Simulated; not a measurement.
## From PBE to G0W0: PtSe2/PtSe2 (aligned bilayer)

How far does one-shot GW move the PBE gap of PtSe2/PtSe2 (aligned bilayer)?

Calculated with an electronic-structure code; PBE, then G0W0 on it, plane waves, PAW.

**1. The structure**

The cell holds 6 atoms: 2 Pt and 4 Se. Cell: a = 3.740 Å, b = 3.740 Å, c = 43.900 Å, α = 90.0°, β = 90.0°, γ = 120.0°. It derives from Pt1Se2. Regions: layer 1 (PtSe2), 3 atoms (1 Pt and 2 Se); layer 2 (PtSe2), 3 atoms (1 Pt and 2 Se). Vacuum lies along c.

The start is a generated structure, not a measured one. At the settings of the band run the largest force is still 0.10 eV/Å. Spin-orbit coupling is left out unless a step names it. The Coulomb interaction is cut off across the vacuum.

**2. Relaxing the structure**

The structure is relaxed first.

This step: DFT, PBE-D3(BJ), plane waves, PAW; PAW set soft_1.

input.yaml reads:

```yaml
crystal:
  lattice:
    - [3.74, 0.0, 0.0]
    - [-1.87, 3.2389350102, 0.0]
    - [0.0, 0.0, 43.9]
  atoms:
    - { symbol: Pt, position: [0.0, 0.0, 0.4348519362] }
    - { symbol: Se, position: [0.3333333333, 0.6666666667, 0.4646924829] }
    - { symbol: Se, position: [0.6666666667, 0.3333333333, 0.4050113895] }
    - { symbol: Pt, position: [0.3333333333, 0.6666666667, 0.5651480638] }
    - { symbol: Se, position: [0.6666666667, 0.3333333333, 0.5949886105] }
    - { symbol: Se, position: [0.0, 0.0, 0.5353075171] }
  periodic: [true, true, false]
kpoints:
  mp_grid: { grid: [6, 6, 1] }
hamiltonian:
  xc: pbe
  dispersion: d3bj
  pseudopotentials: { kind: paw, paw: { folder: soft_1 } }
scf:
  occupations: { method: fermi_dirac, width: 0.02 }
relax:
  f_tol: 0.01
  max_steps: 100
```

The run is started by

```console
dft run input.yaml --threads 32 --pin off --max-ram 82944MiB --backend cuda --events-out ev --progress --plain --runs-dir out --devices 1 --max-vram 78GiB
```

Numbers of over 12 decimals in the logs are rounded to 6 here.

The program printed:

```text
The last accepted step is kept in <dir> (removed where the run ends without a failure and the disk answers)
GPUs: using 1 of 1 available (devices: 1).
Engine: dft, aarch64-unknown-linux-gnu
Pseudopotentials: kind: paw
Pseudopotential: Pt, paw, valence charge 18, recommended cutoff 420 eV (normal), soft_1/Pt.paw
Pseudopotential: Se, paw, valence charge 16, recommended cutoff 420 eV (normal), soft_1/Se.paw
Functional definition: PBE
  parameter kappa = 0.804
  parameter beta = 0.066725
  exchange = pbe_x(kappa = kappa, mu = beta*pi^2/3)
  correlation = pbe_c(beta = beta)
[...]
Crystal: 6 atoms, lattice volume = 531.788 Å³
Basis set: ecut = 420 eV, 10467 PW (Γ), exchange–correlation on 50×50×600 points (8 copies of the dense FFT grid, shifted against one another)
Bands: 60, of which v1, the nominal top of the filled ones, is band 50 counted from 1 (49 counted from 0)
Symmetry: 12 space group operations
Space group: P-3m1 (ITA 164), of the structure as read, at distance tolerance 8.1e-5 Å
k-points: 7 of 36
Non-local potential: Pt, projectors of the file, l = 0: 3, l = 1: 2, l = 2: 2, l = 3: 1
Non-local potential: Se, projectors of the file, l = 0: 2, l = 1: 2, l = 2: 3, l = 3: 1
PAW form: soft (Blöchl's): semilocal exchange-correlation on the pseudo side does not see the compensation charge
PAW one-centre angular grid: Pt, 590 points (default); XC on 64 Gauss nodes
PAW one-centre angular grid: Se, 590 points (default); XC on 64 Gauss nodes
Initial density: superposition of atomic densities (neutral atoms: chi_scale 0, normalization atom)
Initial wavefunctions: pseudopotential atomic-orbital guess
[...]
Functional: x = pbe(κ = 0.804, μ = 0.219515), c = pbe(β = 0.066725)
SCF iter   1: F=—  HF=-46931.837053 eV  |F-HF|=—  |Δ(HF+E_count)|=         —  Δρ=3.91e-2  dr2=9.02e0  ethr=3.10e-3  ⟨swp⟩=13.7  Hψ=2133  notcnv=0  defer=1
preconditioner: auto → Resta (q_TF=auto, 2.065 Å⁻¹)  ε∞=2.3  [insulator: Δε(μ)=1.374 eV  Ē_g=9.371 eV  σ=0.020 eV  W_gap=1.00  n_scr=82 (ndim 8)  ℏωp=10.7 eV  f_vac=0.730  D(μ)=0.00/eV (n_scr^D=0)  ε∞_Penn≈2.3  vacuum switching on, ρ_ref=6.4e-3 e/Å³]
SCF iter   2: F=—  HF=-46931.216672 eV  |F-HF|=—  |Δ(HF+E_count)|=   6.20e-1  Δρ=2.24e-2  dr2=5.24e0  ethr=3.10e-3  ⟨swp⟩=4.1  Hψ=1030  notcnv=0  defer=42
[...]
SCF iter   9: F=-46930.222384 eV  HF=-46930.222385 eV  |F-HF|=1.06e-6  |Δ(HF+E_count)|=   1.81e-6  Δρ=8.98e-6  dr2=1.44e-6  ethr=2.50e-9  ⟨swp⟩=5.9  Hψ=2083  notcnv=0
SCF 1 converged in 9 iterations: F = -46930.222384 eV  dr2 = 1.44e-6
  greatest PAW one-centre occupation: 1.000 electrons in one spin orbital (limit 2), on the Pt atom at site 3 (counted from 0), in its partial waves of l = 0
relax step   1: F+E_penalty+E_count = -46930.22238375 eV  Δ(F+E_penalty+E_count) = +0.000e0 eV  max|allowed force component| = 7.596e-2 eV/Å  Δτ_max = 0.0000 Å  (9 SCF iters, dr2 threshold 2.50e-6 eV, accepted)
[...]
relax step   2: F+E_penalty+E_count = -46930.21927949 eV  Δ(F+E_penalty+E_count) = +3.104e-3 eV  max|allowed force component| = 9.570e-2 eV/Å  Δτ_max = 0.1919 Å  (9 SCF iters, dr2 threshold 3.61e-7 eV, rejected (line search))
[...]
relax step   3: F+E_penalty+E_count = -46930.22944971 eV  Δ(F+E_penalty+E_count) = -7.066e-3 eV  max|allowed force component| = 1.240e-1 eV/Å  Δτ_max = 0.0785 Å  (10 SCF iters, accepted)
[...]
relax step   4: F+E_penalty+E_count = -46930.23152164 eV  Δ(F+E_penalty+E_count) = -2.072e-3 eV  max|allowed force component| = 3.399e-2 eV/Å  Δτ_max = 0.0313 Å  (7 SCF iters, dr2 threshold 9.60e-7 eV, accepted)
[...]
relax step   5: F+E_penalty+E_count = -46930.23163393 eV  Δ(F+E_penalty+E_count) = -1.123e-4 eV  max|allowed force component| = 1.772e-3 eV/Å  Δτ_max = 0.0027 Å  (6 SCF iters, accepted)
SCF converged after 6 iterations
Free energy (F): -46930.231634 eV
Harris-Foulkes:  -46930.231634 eV  (|F-HF|=5.96e-9)
Internal energy: -46930.231634 eV  (E = F + TS)
E sigma→0 (E₀):  -46930.231634 eV
Fermi energy:    -4.754515 eV
--- Per-component energies (eV) ---
  E_band       = -3697.105966
  E_kinetic    = 1632.645923
  E_local      = -578292.418196  (includes V_loc(G=0)·N_el)
  E_nonlocal   = -1008.859492
  E_hartree    = 288132.441690
  E_xc         = -804.279665
  E_vxc        = -903.229607  (∫ρ·V_xc dr)
  E_paw        = -27488.958506  (= ΣΔE_a)
  E_vpaw       = -1390.128339  (= ΣTr[D̂ρ^β])
  E_aug_tail   = 0.000740  (compensation charges beyond the density's cutoff)
  E_ewald      = 270901.347636
  E_disp       = -2.151764  (pairwise vdW)
  E_smearing   = -0.000000  (= −TS)
  E_closure    = -0.000000  (closes the sum)
  Σ components = -46930.231634   (vs F -46930.231634, Δ=0.00e0)
--- Forces (eV/Å), atoms counted from 1 ---
  atom   1  Pt     0.00000000    -0.00000000    -0.00091931
  atom   2  Se     0.00000000    -0.00000000    -0.00098915
  atom   3  Se     0.00000000     0.00000000     0.00177170
  atom   4  Pt     0.00000000     0.00000000     0.00091931
  atom   5  Se     0.00000000    -0.00000000    -0.00177170
  atom   6  Se    -0.00000000     0.00000000     0.00098915
  max |Σ_I F_I| component: 4.34e-19 eV/Å
--- Relaxed structure (5 steps of the walk, 4 accepted, 0 SCFs on fresh bases) ---
  F+E_penalty+E_count = -46930.23163393 eV   max|allowed force component| = 1.772e-3 eV/Å
  cell:  # Å, volume = 531.7878 Å³
    - [3.740000, 0.0, 0.0]
    - [-1.870000, 3.238935, 0.0]
    - [0.0, 0.0, 43.9]
  atoms:
    - { symbol: Pt, position: [3.3859247352747992e-18, 0, 0.437102] }
    - { symbol: Se, position: [0.333333, 0.666667, 0.466739] }
    - { symbol: Se, position: [0.666667, 0.333333, 0.407269] }
    - { symbol: Pt, position: [0.333333, 0.666667, 0.562898] }
    - { symbol: Se, position: [0.666667, 0.333333, 0.592731] }
    - { symbol: Se, position: [-3.080045167722716e-18, 0, 0.533261] }
```

Elapsed: 2.4 s, on 1 × NVIDIA GB200 (shared by 2 runs) with 32 threads of Arm Neoverse V2, shared host; peak memory 1.1 GiB.

The steps of the relaxation:

| step | energy less that of the first step (eV) | largest force component (eV/Å) |
| --- | --- | --- |
| 1 | 0.0000 | 0.0760 |
| 2 | 0.0031 | 0.0957 |
| 3 | -0.0071 | 0.1240 |
| 4 | -0.0091 | 0.0340 |
| 5 | -0.0093 | 0.0018 |

Relaxation step 2 was tried and not accepted.

The run keeps the 12 symmetry operations that it works with, so distortions that break them were not tested.

The atoms that moved most (Å):

| atom | dx | dy | dz | length |
| --- | --- | --- | --- | --- |
| Se5 | 0.000 | 0.000 | -0.099 | 0.099 |
| Se3 | 0.000 | 0.000 | 0.099 | 0.099 |
| Pt1 | 0.000 | 0.000 | 0.099 | 0.099 |
| Pt4 | 0.000 | 0.000 | -0.099 | 0.099 |
| Se6 | 0.000 | 0.000 | -0.090 | 0.090 |
| Se2 | 0.000 | 0.000 | 0.090 | 0.090 |

Final coordinates:

```xyz
6
Lattice="3.7400 0.0000 0.0000 -1.8700 3.2389 0.0000 0.0000 0.0000 43.9000" Properties=species:S:1:pos:R:3
Pt    0.0000    0.0000   19.1888
Se    0.0000    2.1593   20.4899
Se    1.8700    1.0796   17.8791
Pt    0.0000    2.1593   24.7112
Se    1.8700    1.0796   26.0209
Se    0.0000    0.0000   23.4101
```

**3. The PBE band structure**

Levels along a band path and on the mesh show where this functional puts the band edges.

This step: DFT, PBE, plane waves, PAW; PAW set soft_1.

The cell differs from the one that the last finished run ended in (c 43.900 → 39.500 Å).

input.yaml reads:

```yaml
crystal:
  lattice:
    - [3.74, 0.0, 0.0]
    - [-1.87, 3.2389350102, 0.0]
    - [0.0, 0.0, 39.5]
  atoms:
    - { symbol: Pt, position: [0.0, 0.0, 0.4300956978] }
    - { symbol: Se, position: [0.3333333333, 0.6666666667, 0.4630343396] }
    - { symbol: Se, position: [0.6666666667, 0.3333333333, 0.3969395353] }
    - { symbol: Pt, position: [0.3333333333, 0.6666666667, 0.5699043022] }
    - { symbol: Se, position: [0.6666666667, 0.3333333333, 0.6030604647] }
    - { symbol: Se, position: [0.0, 0.0, 0.5369656604] }
  periodic: [true, true, false]
kpoints:
  mp_grid: { grid: [6, 6, 1] }
  band_path:
    path:
      - [0, 0, 0]
      - [0.5, 0, 0]
      - [0.3333333333333, 0.3333333333333, 0]
      - [0, 0, 0]
    npoints: 10
hamiltonian:
  xc: pbe
  pseudopotentials: { kind: paw, paw: { folder: soft_1 } }
scf:
  occupations: { method: fermi_dirac, width: 0.02 }
  n_extra_bands: 6
output:
  eigenvalues: true
  forces: true
  stress: true
```

The program printed:

```text
[...]
GPUs: using 1 of 1 available (devices: 1).
[...]
device memory: the entry about to start is reckoned to put 12.8 GiB on a device that reports 166.1 GiB free (of which the cap on the GPU budget leaves the run 78.0 GiB)
GPU FFT provider: cuFFT
GPU libraries: cuBLAS 13.8.1, cuFFT 12.4.0, cuSOLVER 12.3.2
GPU matrix products: emulated (plane waves: as basis.precision tells), large ones in fixed point in workspaces of 1.00 GiB
Crystal: 6 atoms, lattice volume = 478.488 Å³
Basis set: ecut = 420 eV, 9409 PW (Γ), exchange–correlation on 50×50×540 points (8 copies of the dense FFT grid, shifted against one another)
Bands: 56, of which v1, the nominal top of the filled ones, is band 50 counted from 1 (49 counted from 0)
Symmetry: 12 space group operations
[...]
k-points: 7 of 36
[...]
GPU buffer pool allocated for 168750 grid points (all kernels)
GPU transforms: local potential and band sums: pruned to the plane-wave sphere, on 25×25×270
[...]
SCF iter   1: F=—  HF=-46929.683172 eV  |F-HF|=—  |Δ(HF+E_count)|=         —  Δρ=4.11e-2  dr2=8.93e0  ethr=3.10e-3  ⟨swp⟩=12.6  Hψ=2057  notcnv=0
[...]
SCF iter  11: F=-46928.079859 eV  HF=-46928.079859 eV  |F-HF|=1.69e-8  |Δ(HF+E_count)|=   2.79e-8  Δρ=9.17e-7  dr2=2.42e-8  ethr=1.00e-10  ⟨swp⟩=16.3  Hψ=2259  notcnv=0
SCF 1 converged in 11 iterations: F = -46928.079859 eV  dr2 = 2.42e-8
[...]
NSCF: frozen V_eff on 31 k-points, pencils in batches of 32, up to order 248
SCF converged after 11 iterations
Free energy (F): -46928.079859 eV
[...]
Internal energy: -46928.079859 eV  (E = F + TS)
E sigma→0 (E₀):  -46928.079859 eV
Fermi energy:    -4.754506 eV
[...]
--- Forces (eV/Å), atoms counted from 1 ---
  atom   1  Pt    -0.00000000    -0.00000000    -0.08447922
  atom   2  Se    -0.00000000    -0.00000000    -0.04788098
  atom   3  Se    -0.00000000     0.00000000    -0.09640960
  atom   4  Pt     0.00000000     0.00000000     0.08447922
  atom   5  Se     0.00000000    -0.00000000     0.09640960
  atom   6  Se     0.00000000     0.00000000     0.04788098
  max |Σ_I F_I| component: 3.47e-17 eV/Å
--- 2D stress c σ (N/m, compression-positive) ---
        1.409507      -0.000000       0.000000
        0.000000       1.409507       0.000000
        0.000000       0.000000       0.000000
  P = ½ c Tr σ = 1.4095 N/m
--- Band table (eV; the first three rows and the last of 7) ---
  k-point 0: bands = [... 46 lower, -5.8351, -5.6923, -5.6923, -5.4865, -2.8479, -2.8479, -2.7215, -2.7215, ... 2 higher]
  k-point 1: bands = [... 46 lower, -5.9167, -5.8768, -5.7514, -5.2336, -4.1251, -3.8310, -3.1991, -2.9891, ... 2 higher]
  k-point 2: bands = [... 46 lower, -6.6732, -6.5181, -6.4630, -6.0715, -4.2027, -3.5031, -3.2926, -2.9841, ... 2 higher]
  k-point 6: bands = [... 46 lower, -6.7430, -6.6489, -6.6376, -6.6376, -4.2961, -3.9353, -3.9353, -3.5709, ... 2 higher]
```

Elapsed: 1.7 s, on 1 × NVIDIA GB200 (shared by 2 runs) with 32 threads; peak memory 1.1 GiB.

Numbers from this step:

```
filled bands                    : 50
gap                             : 0.6317 eV
valence top at                  : k = (0.067, 0.067, 0.000)
conduction bottom at            : k = (0.250, 0.000, 0.000)
least direct gap                : 1.071 eV
cell height                     : 39.5 Å
thickness between outer atoms   : 8.142 Å
ionisation potential (top face) : 5.145 eV
electron affinity (top face)    : 4.513 eV
```

Over mesh and path the gap is 0.632 eV, from k = (0.067, 0.067, 0.000) to k = (0.250, 0.000, 0.000). The least direct gap found is 1.071 eV, at k = (0.200, 0.000, 0.000). On the 6×6×1 mesh alone the same run gives 0.937 eV, so that mesh misses an edge of PBE: 0.937 − 0.632 = +0.305 eV.

The electronic bands at the labelled points (eV, zero at the top of the highest nominally filled band):

| point | band 47 | band 48 | band 49 | band 50 | band 51 | band 52 | band 53 | band 54 |
| --- | --- | --- | --- | --- | --- | --- | --- | --- |
| Γ | -0.69 | -0.55 | -0.55 | -0.34 | 2.30 | 2.30 | 2.42 | 2.42 |
| halfway | -1.05 | -0.92 | -0.89 | -0.58 | 0.63 | 1.33 | 1.83 | 2.09 |
| M | -2.49 | -2.33 | -2.18 | -1.70 | 1.55 | 1.94 | 2.09 | 2.30 |
| halfway | -1.92 | -1.61 | -1.59 | -1.45 | 1.12 | 1.31 | 1.75 | 1.85 |
| K | -1.60 | -1.50 | -1.49 | -1.49 | 0.85 | 1.21 | 1.21 | 1.57 |
| halfway | -1.41 | -1.13 | -0.68 | -0.50 | 0.98 | 1.09 | 1.36 | 1.75 |
| Γ | -0.69 | -0.55 | -0.55 | -0.34 | 2.30 | 2.30 | 2.42 | 2.42 |

[end of part 1 of 2]

[Paths, hosts, dates, memory and timing lines, banners, echoed tables and standing remarks are left out of the program output.]

[Logs are printed without paths, hosts, clocks, repeated set-up lines and the standing remarks that a program may print on its own settings, such as how far it seeks lower states.]

[Runs of the session that timed out or met a known fault of the program may be left out.]

[Cells called generated may have been cut or substituted from an entry of the Crystallography Open Database or the Materials Project.]

[Hosts, paths, dates, database ids (printed as entryN), source tags and the programs' standing remarks are cut or masked in the printed files.]
